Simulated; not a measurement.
# The 2H-WTe2 monolayer under a gate

Aim: charge, voltage and capacitance of the 2H-WTe2 monolayer in a field-effect set-up.

Calculated with an electronic-structure code; plane-wave DFT, PBE-D3(BJ), built-in PAW, in the first sound run; inputs show where later runs differ.

## (1) Starting point

The cell holds 3 atoms: 2 Te and 1 W. Its edges and angles: a = 3.550 Å, b = 3.550 Å, c = 38.984 Å, α = 90.0°, β = 90.0°, γ = 120.0°. Vacuum lies along c.

## (2) Relaxing the slab

The starting cell is a guess, so the in-plane lattice and the atoms are relaxed first, with the slab cut off from its images along the normal.

Contents of input.yaml:

```yaml
crystal:
  lattice:
    - [3.55, 0.0, 0.0]
    - [-1.775, 3.0743901834, 0.0]
    - [0.0, 0.0, 38.9836318417]
  atoms:
    - { symbol: Te, position: [0.3333333333, 0.6666666667, 0.4489063531] }
    - { symbol: W, position: [0.0, 0.0, 0.5] }
    - { symbol: Te, position: [0.3333333333, 0.6666666667, 0.5510936469] }
  periodic: [true, true, false]
kpoints:
  mp_grid: { grid: [12, 12, 1] }
hamiltonian:
  xc: pbe
  dispersion: d3bj
scf:
  occupations: { method: fermi_dirac, width: 0.05 }
  convergence: { dr2_threshold: 1.0e-09 }
relax:
  f_tol: 0.004
  max_steps: 90
  cell: {}
output:
  write_potential: true
  write_density: true
  volumetric_format: npy
```

Command:

```sh
$ dft run input.yaml --threads 4 --pin off --max-ram 12288MiB --backend cpu --events-out ev --progress --plain --runs-dir out
```

Numbers of over 12 decimals in the logs are rounded to 6 here.

The log of the run:

```text
Warning: relax.cell: scf.convergence.dr2_threshold = 1e-9 eV is looser than the 1.53419757502e-10 eV advised for a relaxation that steers and ends on the stress (1e-10 eV for each atom of the cell: 3, times the square of relax.cell.stress_2d_tol = 0.05 N/m over 14.0 Å (the atoms' height at the walk's start and 5 Å past either face), 3.576e-2 GPa, over a crystal's default 0.05). What an SCF threshold leaves in a stress goes as its square root, and in the free energy as the threshold itself, and one threshold admits the most on a small cell: [figures from the program's tests cut] Set scf.convergence.dr2_threshold to 1.53419757502e-10 eV or tighter. [rest of the remark cut]
Engine: dft, aarch64-unknown-linux-gnu
Pseudopotentials: kind: paw
Pseudopotential: Te, paw, valence charge 16, recommended cutoff 420 eV (normal), Te.paw
Pseudopotential: W, paw, valence charge 14, recommended cutoff 420 eV (normal), W.paw
Functional definition: PBE
  parameter kappa = 0.804
  parameter beta = 0.066725
  exchange = pbe_x(kappa = kappa, mu = beta*pi^2/3)
  correlation = pbe_c(beta = beta)
Crystal: 3 atoms, lattice volume = 425.471 Å³
Basis set: ecut = 420 eV, 8213 PW (Γ), exchange–correlation on 48×48×540 points (8 copies of the dense FFT grid, shifted against one another)
Bands: 28, of which v1, the nominal top of the filled ones, is band 23 counted from 1 (22 counted from 0)
Symmetry: 12 space group operations
Space group: P-6m2 (ITA 187), of the structure as read, at distance tolerance 7.5e-5 Å
k-points: 19 of 144 (time reversal used)
Non-local potential: Te, projectors of the file, l = 0: 2, l = 1: 2, l = 2: 2, l = 3: 2
Non-local potential: W, projectors of the file, l = 0: 3, l = 1: 2, l = 2: 2, l = 3: 1
PAW form: soft (Blöchl's): semilocal exchange-correlation on the pseudo side does not see the compensation charge
PAW one-centre angular grid: Te, 590 points (default); XC on 64 Gauss nodes
PAW one-centre angular grid: W, 590 points (default); XC on 64 Gauss nodes
Initial density: superposition of atomic densities (neutral atoms: chi_scale 0, normalization atom), corrected by the library's trained network
Initial wavefunctions: pseudopotential atomic-orbital guess
Functional: x = pbe(κ = 0.804, μ = 0.219515), c = pbe(β = 0.066725)
SCF iter   1: F=—  HF=-24345.652288 eV  |F-HF|=—  |Δ(HF+E_count)|=         —  Δρ=1.99e-3  dr2=1.56e-2  ethr=1.77e-3  ⟨swp⟩=15.0  Hψ=3917  notcnv=0
preconditioner: auto → Resta (q_TF=auto, 1.883 Å⁻¹)  ε∞=2.2  [insulator: Δε(μ)=0.926 eV  Ē_g=6.973 eV  σ=0.050 eV  W_gap=1.00  n_scr=22 (ndim 8)  ℏωp=7.6 eV  f_vac=0.787  D(μ)=0.00/eV (n_scr^D=0)  ε∞_Penn≈2.2  vacuum switching on, ρ_ref=3.5e-3 e/Å³]
SCF iter   2: F=—  HF=-24345.655042 eV  |F-HF|=—  |Δ(HF+E_count)|=   2.75e-3  Δρ=1.05e-3  dr2=5.04e-3  ethr=3.40e-5  ⟨swp⟩=3.4  Hψ=1315  notcnv=0  defer=2
SCF iter   3: F=—  HF=-24345.658248 eV  |F-HF|=—  |Δ(HF+E_count)|=   3.21e-3  Δρ=9.54e-4  dr2=1.56e-2  ethr=1.10e-5  ⟨swp⟩=3.1  Hψ=914  notcnv=0  defer=2  recentre
SCF iter   4: F=—  HF=-24345.657045 eV  |F-HF|=—  |Δ(HF+E_count)|=   1.20e-3  Δρ=2.14e-4  dr2=2.60e-4  ethr=1.10e-5  ⟨swp⟩=2.8  Hψ=811  notcnv=0  defer=2
SCF iter   5: F=—  HF=-24345.657108 eV  |F-HF|=—  |Δ(HF+E_count)|=   6.33e-5  Δρ=4.91e-5  dr2=1.44e-5  ethr=5.66e-7  ⟨swp⟩=3.2  Hψ=922  notcnv=0  defer=2
SCF iter   6: F=—  HF=-24345.657100 eV  |F-HF|=—  |Δ(HF+E_count)|=   7.91e-6  Δρ=1.44e-5  dr2=2.93e-6  ethr=3.13e-8  ⟨swp⟩=3.5  Hψ=1115  notcnv=0  defer=2
SCF iter   7: F=—  HF=-24345.657123 eV  |F-HF|=—  |Δ(HF+E_count)|=   2.29e-5  Δρ=4.27e-6  dr2=2.46e-7  ethr=6.36e-9  ⟨swp⟩=2.2  Hψ=685  notcnv=0  defer=2
SCF iter   8: F=-24345.657123 eV  HF=-24345.657123 eV  |F-HF|=2.12e-9  |Δ(HF+E_count)|=   3.51e-8  Δρ=4.30e-7  dr2=6.12e-10  ethr=2.17e-12  ⟨swp⟩=13.3  Hψ=5178  notcnv=0
SCF 1 converged in 8 iterations: F = -24345.657123 eV  dr2 = 6.12e-10
  greatest PAW one-centre occupation: 1.000 electrons in one spin orbital (limit 2), on the W atom at site 1 (counted from 0), in its partial waves of l = 0
relax step   1: F+E_penalty+E_count = -24345.65712298 eV  Δ(F+E_penalty+E_count) = +0.000e0 eV  max|allowed force component| = 2.089e0 eV/Å  Δτ_max = 0.0000 Å  P = -5.402 N/m  Ω = 425.471 Å³  fix = [c, alpha, beta]  reactions: c -0.000 N/m  (8 SCF iters, accepted)
Crystal: 3 atoms, lattice volume = 420.951 Å³
Basis set: ecut = 420 eV, 8129 PW (Γ), exchange–correlation on 48×48×540 points (8 copies of the dense FFT grid, shifted against one another)
Initial density: handed on by an earlier stage of this run
Initial wavefunctions: those handed on with the density
iter 1 solved again at ethr=7.47e-4 eV; its pass at ethr=3.10e-3 eV (dr2=3.44e-1 eV) is discarded
SCF iter   1: F=—  HF=-24346.130468 eV  |F-HF|=—  |Δ(HF+E_count)|=         —  Δρ=6.44e-3  dr2=3.48e-1  ethr=7.47e-4  ⟨swp⟩=2.0  Hψ=4071  notcnv=0
preconditioner: auto → Resta (q_TF=auto, 1.886 Å⁻¹)  ε∞=2.0  [insulator: Δε(μ)=0.999 eV  Ē_g=7.529 eV  σ=0.050 eV  W_gap=1.00  n_scr=22 (ndim 8)  ℏωp=7.7 eV  f_vac=0.798  D(μ)=0.00/eV (n_scr^D=0)  ε∞_Penn≈2.0  vacuum switching on, ρ_ref=4.1e-3 e/Å³]
SCF iter   2: F=—  HF=-24346.143883 eV  |F-HF|=—  |Δ(HF+E_count)|=   1.34e-2  Δρ=5.48e-3  dr2=5.16e-1  ethr=7.47e-4  ⟨swp⟩=4.1  Hψ=958  notcnv=0
SCF iter   3: F=—  HF=-24346.080475 eV  |F-HF|=—  |Δ(HF+E_count)|=   6.34e-2  Δρ=2.13e-3  dr2=1.69e-2  ethr=7.47e-4  ⟨swp⟩=3.9  Hψ=1077  notcnv=0  defer=3
SCF iter   4: F=—  HF=-24346.076511 eV  |F-HF|=—  |Δ(HF+E_count)|=   3.96e-3  Δρ=4.73e-4  dr2=5.93e-4  ethr=3.67e-5  ⟨swp⟩=3.3  Hψ=931  notcnv=0  defer=3
SCF iter   5: F=—  HF=-24346.076489 eV  |F-HF|=—  |Δ(HF+E_count)|=   2.16e-5  Δρ=1.01e-4  dr2=5.90e-5  ethr=1.29e-6  ⟨swp⟩=3.8  Hψ=1162  notcnv=0  defer=3
SCF iter   6: F=—  HF=-24346.076507 eV  |F-HF|=—  |Δ(HF+E_count)|=   1.81e-5  Δρ=2.16e-5  dr2=2.92e-6  ethr=1.28e-7  ⟨swp⟩=3.1  Hψ=807  notcnv=0  defer=3
SCF iter   7: F=—  HF=-24346.076525 eV  |F-HF|=—  |Δ(HF+E_count)|=   1.72e-5  Δρ=3.38e-6  dr2=8.36e-8  ethr=6.34e-9  ⟨swp⟩=3.3  Hψ=999  notcnv=0  defer=3
SCF iter   8: F=—  HF=-24346.076525 eV  |F-HF|=—  |Δ(HF+E_count)|=   6.10e-8  Δρ=8.23e-7  dr2=4.08e-9  ethr=1.82e-10  ⟨swp⟩=3.2  Hψ=1146  notcnv=0  defer=3
SCF iter   9: F=-24346.076525 eV  HF=-24346.076525 eV  |F-HF|=1.36e-9  |Δ(HF+E_count)|=   9.78e-9  Δρ=1.88e-7  dr2=2.30e-10  ethr=2.17e-12  ⟨swp⟩=13.0  Hψ=4254  notcnv=0
SCF 2 converged in 9 iterations: F = -24346.076525 eV  dr2 = 2.30e-10
  greatest PAW one-centre occupation: 0.999 electrons in one spin orbital (limit 2), on the W atom at site 1 (counted from 0), in its partial waves of l = 0
relax step   2: F+E_penalty+E_count = -24346.07652459 eV  Δ(F+E_penalty+E_count) = -4.194e-1 eV  max|allowed force component| = 2.921e-1 eV/Å  Δτ_max = 0.1959 Å  P = -0.044 N/m  Ω = 420.951 Å³  energy of the carried Pulay correction = +1.614e-4 eV  fix = [c, alpha, beta]  reactions: c -0.000 N/m  (9 SCF iters, accepted)
Crystal: 3 atoms, lattice volume = 416.160 Å³
Basis set: ecut = 420 eV, 8081 PW (Γ), exchange–correlation on 48×48×540 points (8 copies of the dense FFT grid, shifted against one another)
iter 1 solved again at ethr=6.91e-6 eV; its pass at ethr=3.10e-3 eV (dr2=3.18e-3 eV) is discarded
SCF iter   1: F=—  HF=-24346.085399 eV  |F-HF|=—  |Δ(HF+E_count)|=         —  Δρ=8.58e-4  dr2=3.14e-3  ethr=6.91e-6  ⟨swp⟩=3.1  Hψ=4006  notcnv=0
preconditioner: auto → Resta (q_TF=auto, 1.890 Å⁻¹)  ε∞=2.0  [insulator: Δε(μ)=1.214 eV  Ē_g=7.571 eV  σ=0.050 eV  W_gap=1.00  n_scr=22 (ndim 8)  ℏωp=7.7 eV  f_vac=0.794  D(μ)=0.00/eV (n_scr^D=0)  ε∞_Penn≈2.0  vacuum switching on, ρ_ref=4.2e-3 e/Å³]
SCF iter   2: F=—  HF=-24346.084747 eV  |F-HF|=—  |Δ(HF+E_count)|=   6.53e-4  Δρ=3.99e-4  dr2=9.08e-4  ethr=6.83e-6  ⟨swp⟩=3.4  Hψ=1003  notcnv=0
SCF iter   3: F=—  HF=-24346.084821 eV  |F-HF|=—  |Δ(HF+E_count)|=   7.48e-5  Δρ=3.57e-4  dr2=1.59e-3  ethr=1.97e-6  ⟨swp⟩=3.1  Hψ=926  notcnv=0
SCF iter   4: F=—  HF=-24346.084638 eV  |F-HF|=—  |Δ(HF+E_count)|=   1.84e-4  Δρ=1.09e-4  dr2=3.15e-5  ethr=1.97e-6  ⟨swp⟩=2.7  Hψ=729  notcnv=0
SCF iter   5: F=—  HF=-24346.084643 eV  |F-HF|=—  |Δ(HF+E_count)|=   5.04e-6  Δρ=2.03e-5  dr2=2.56e-6  ethr=6.86e-8  ⟨swp⟩=3.7  Hψ=1015  notcnv=0
SCF iter   6: F=—  HF=-24346.084660 eV  |F-HF|=—  |Δ(HF+E_count)|=   1.71e-5  Δρ=4.00e-6  dr2=2.32e-7  ethr=5.57e-9  ⟨swp⟩=3.2  Hψ=915  notcnv=0
SCF iter   7: F=—  HF=-24346.084660 eV  |F-HF|=—  |Δ(HF+E_count)|=   2.17e-8  Δρ=1.31e-6  dr2=1.95e-8  ethr=5.05e-10  ⟨swp⟩=3.1  Hψ=878  notcnv=0
SCF iter   8: F=-24346.084660 eV  HF=-24346.084660 eV  |F-HF|=1.10e-9  |Δ(HF+E_count)|=   9.99e-9  Δρ=1.49e-7  dr2=1.28e-10  ethr=2.17e-12  ⟨swp⟩=12.5  Hψ=4969  notcnv=0
SCF 3 converged in 8 iterations: F = -24346.084660 eV  dr2 = 1.28e-10
relax step   3: F+E_penalty+E_count = -24346.08466000 eV  Δ(F+E_penalty+E_count) = -8.135e-3 eV  max|allowed force component| = 7.355e-2 eV/Å  Δτ_max = 0.0327 Å  P = -0.197 N/m  Ω = 416.160 Å³  energy of the carried Pulay correction = +3.344e-4 eV  fix = [c, alpha, beta]  reactions: c -0.000 N/m  (8 SCF iters, accepted)
[...]
relax step   4: F+E_penalty+E_count = -24346.08505429 eV  Δ(F+E_penalty+E_count) = -3.943e-4 eV  max|allowed force component| = 2.308e-3 eV/Å  Δτ_max = 0.0044 Å  P = -0.007 N/m  Ω = 415.865 Å³  energy of the carried Pulay correction = +3.451e-4 eV  fix = [c, alpha, beta]  reactions: c -0.000 N/m  (7 SCF iters, accepted)
Initial wavefunctions: pseudopotential atomic-orbital guess (no wavefunctions were taken with the density)
iter 1 solved again at ethr=3.57e-8 eV; its pass at ethr=3.10e-3 eV (dr2=1.64e-5 eV) is discarded
SCF iter   1: F=—  HF=-24346.084650 eV  |F-HF|=—  |Δ(HF+E_count)|=         —  Δρ=1.48e-5  dr2=1.27e-7  ethr=3.57e-8  ⟨swp⟩=7.7  Hψ=6655  notcnv=0
preconditioner: auto → Resta (q_TF=auto, 1.890 Å⁻¹)  ε∞=2.0  [insulator: Δε(μ)=1.199 eV  Ē_g=7.578 eV  σ=0.050 eV  W_gap=1.00  n_scr=22 (ndim 8)  ℏωp=7.7 eV  f_vac=0.795  D(μ)=0.00/eV (n_scr^D=0)  ε∞_Penn≈2.0  vacuum switching on, ρ_ref=4.2e-3 e/Å³]
SCF iter   2: F=—  HF=-24346.084677 eV  |F-HF|=—  |Δ(HF+E_count)|=   2.74e-5  Δρ=7.42e-6  dr2=3.53e-8  ethr=2.76e-10  ⟨swp⟩=3.9  Hψ=1359  notcnv=0
SCF iter   3: F=—  HF=-24346.084677 eV  |F-HF|=—  |Δ(HF+E_count)|=   4.49e-8  Δρ=2.23e-6  dr2=6.01e-8  ethr=7.67e-11  ⟨swp⟩=2.9  Hψ=1126  notcnv=0
SCF iter   4: F=—  HF=-24346.084677 eV  |F-HF|=—  |Δ(HF+E_count)|=   6.58e-9  Δρ=1.01e-6  dr2=4.28e-9  ethr=7.67e-11  ⟨swp⟩=3.1  Hψ=809  notcnv=0
SCF iter   5: F=-24346.084677 eV  HF=-24346.084677 eV  |F-HF|=3.09e-10  |Δ(HF+E_count)|=  4.00e-10  Δρ=2.37e-7  dr2=8.05e-11  ethr=2.17e-12  ⟨swp⟩=15.9  Hψ=5006  notcnv=0
SCF 5 converged in 5 iterations: F = -24346.084677 eV  dr2 = 8.05e-11
relax step   5: F+E_penalty+E_count = -24346.08467731 eV  Δ(F+E_penalty+E_count) = +3.770e-4 eV  max|allowed force component| = 2.249e-3 eV/Å  Δτ_max = 0.0000 Å  P = -0.005 N/m  Ω = 415.865 Å³  fix = [c, alpha, beta]  reactions: c -0.000 N/m  stress off target by 5.19e-3 N/m on what of the cell is left free  SCF on the basis re-selected at this cell (its energy is not comparable with the rows above)  (5 SCF iters)
basis re-selected at this cell: Δ(F+E_penalty+E_count) = +3.770e-4 eV, ΔP = +0.002 N/m vs the last step (what re-selecting the basis moved, of the pressure what is left beyond the Pulay correction that the steps carried, after the strain that the cell walked since its last selection, with what the two solves' SCF thresholds leave and, on support functions, any second-order correction that the steps lacked; it is no m [...]
SCF converged after 5 iterations
Free energy (F): -24346.084677 eV
Harris-Foulkes:  -24346.084677 eV  (|F-HF|=3.09e-10)
Internal energy: -24346.084677 eV  (E = F + TS)
E sigma→0 (E₀):  -24346.084677 eV
Entropy (-TS):   -0.000000 eV (-0.000 meV/atom)
Fermi energy:    -4.053352 eV
--- Per-component energies (eV) ---
  E_band       = -1404.848355
  E_kinetic    = 813.198597
  E_local      = -144734.201683  (includes V_loc(G=0)·N_el)
  E_nonlocal   = -618.296997
  E_hartree    = 72234.461469
  E_xc         = -515.790715
  E_vxc        = -447.528716  (∫ρ·V_xc dr)
  E_paw        = -17888.508808  (= ΣΔE_a)
  E_vpaw       = -886.941461  (= ΣTr[D̂ρ^β])
  E_aug_tail   = -0.000401  (compensation charges beyond the density's cutoff)
  E_ewald      = 66364.219574
  E_disp       = -1.165713  (pairwise vdW)
  E_smearing   = -0.000000  (= −TS)
  E_closure    = 0.000000  (closes the sum)
  Σ components = -24346.084677   (vs F -24346.084677, Δ=0.00e0)
--- Forces (eV/Å), atoms counted from 1 ---
  atom   1  Te     0.00000000    -0.00000000     0.00224903
  atom   2  W     -0.00000000     0.00000000    -0.00000000
  atom   3  Te    -0.00000000    -0.00000000    -0.00224903
  max |Σ_I F_I| component: 1.62e-17 eV/Å
--- 2D stress c σ (N/m, compression-positive) ---
       -0.005195      -0.000000       0.000000
        0.000000      -0.005195       0.000000
        0.000000       0.000000      -0.000000
  P = ½ c Tr σ = -0.0052 N/m
--- Band table (eV; the first three rows and the last of 19) ---
  k-point 0: bands = [... 19 lower, -6.4019, -5.4814, -5.4814, -5.2790, -1.4602, -1.4602, -1.1955, -1.1955, ... 1 higher]
  k-point 1: bands = [... 19 lower, -6.3152, -5.6317, -5.4980, -5.2795, -1.8312, -1.8164, -1.4050, -1.3446, ... 1 higher]
  k-point 2: bands = [... 19 lower, -6.0723, -5.9932, -5.7117, -5.3502, -2.6592, -2.2675, -1.8737, -1.0948, ... 1 higher]
  k-point 18: bands = [... 19 lower, -7.9349, -7.8502, -6.6064, -4.6433, -3.4445, -2.6370, -1.7209, -0.4586, ... 1 higher]
  the weakly bound empty levels are not read free of the cell's end (no_gap_told)
--- Relaxed structure (4 steps of the walk, 4 accepted, 1 SCFs on fresh bases) ---
  F+E_penalty+E_count = -24346.08467731 eV   max|allowed force component| = 2.249e-3 eV/Å   (the final SCF, on the basis selected at the relaxed cell)
  cell:  # Å, volume = 415.8653 Å³
    - [3.509699, 0, 0]
    - [-1.754850, 3.039489, 0]
    - [0, 0, 38.9836318417]
  atoms:
    - { symbol: Te, position: [0.333333, 0.666667, 0.453208] }
    - { symbol: W, position: [0, -2.878355989888598e-17, 0.5] }
    - { symbol: Te, position: [0.333333, 0.666667, 0.546792] }
```

The job ended after 28 s (4 threads of Arm Neoverse V1, shared host; peak memory 0.76 GiB; 1.8 min of CPU time).

Step by step:

| step | energy less that of the first step (eV) | largest force component (eV/Å) | volume (Å³) |
| --- | --- | --- | --- |
| 1 | 0.0000 | 2.0895 | 425.47 |
| 2 | -0.4194 | 0.2921 | 420.95 |
| 3 | -0.4275 | 0.0735 | 416.16 |
| 4 | -0.4279 | 0.0023 | 415.87 |
| 5* | -0.4276 | 0.0022 | 415.87 |

Relaxation steps marked * repeat the geometry before them on a plane-wave basis chosen anew for their cell, so energy and pressure can jump there.

Forces are held to the 12 operations that the run works with; a distortion that breaks them can't arise in this run.

| cell as run | before | after | change |
| --- | --- | --- | --- |
| a (Å) | 3.550 | 3.510 | -1.1 % |
| b (Å) | 3.550 | 3.510 | -1.1 % |

The atoms that moved most (Å, along periodic axes as changes of fractional coordinates times the final cell, across vacuum about the mean position):

| atom | dx | dy | dz | length |
| --- | --- | --- | --- | --- |
| Te3 | 0.000 | 0.000 | -0.168 | 0.168 |
| Te1 | 0.000 | 0.000 | 0.168 | 0.168 |

The relaxed structure:

```cif
data_structure
_symmetry_space_group_name_H-M 'P 1'
_symmetry_Int_Tables_number 1
_cell_length_a 3.5097
_cell_length_b 3.5097
_cell_length_c 38.9836
_cell_angle_alpha 90.000
_cell_angle_beta 90.000
_cell_angle_gamma 120.000
_cell_volume 415.87
loop_
_atom_site_label
_atom_site_type_symbol
_atom_site_fract_x
_atom_site_fract_y
_atom_site_fract_z
_atom_site_occupancy
Te1 Te 0.33333 0.66667 0.45321 1
W2 W 0.00000 0.00000 0.50000 1
Te3 Te 0.33333 0.66667 0.54679 1
```

The lattice constant a goes from 3.550 to 3.510 Å.

(Continued in part 2 of 3.)

[Logs are printed without paths, hosts, clocks, repeated set-up lines and the standing remarks that a program may print on its own settings, such as how far it seeks lower states.]

[Hosts, paths, dates, database ids (printed as entryN), source tags and the programs' standing remarks are cut or masked in the printed files.]

[Maps of the electrostatic potential energy from the program leave out the sawtooth potential of an applied field or a dipole correction, so their vacuum need not be flat; planar profiles and work functions include it.]
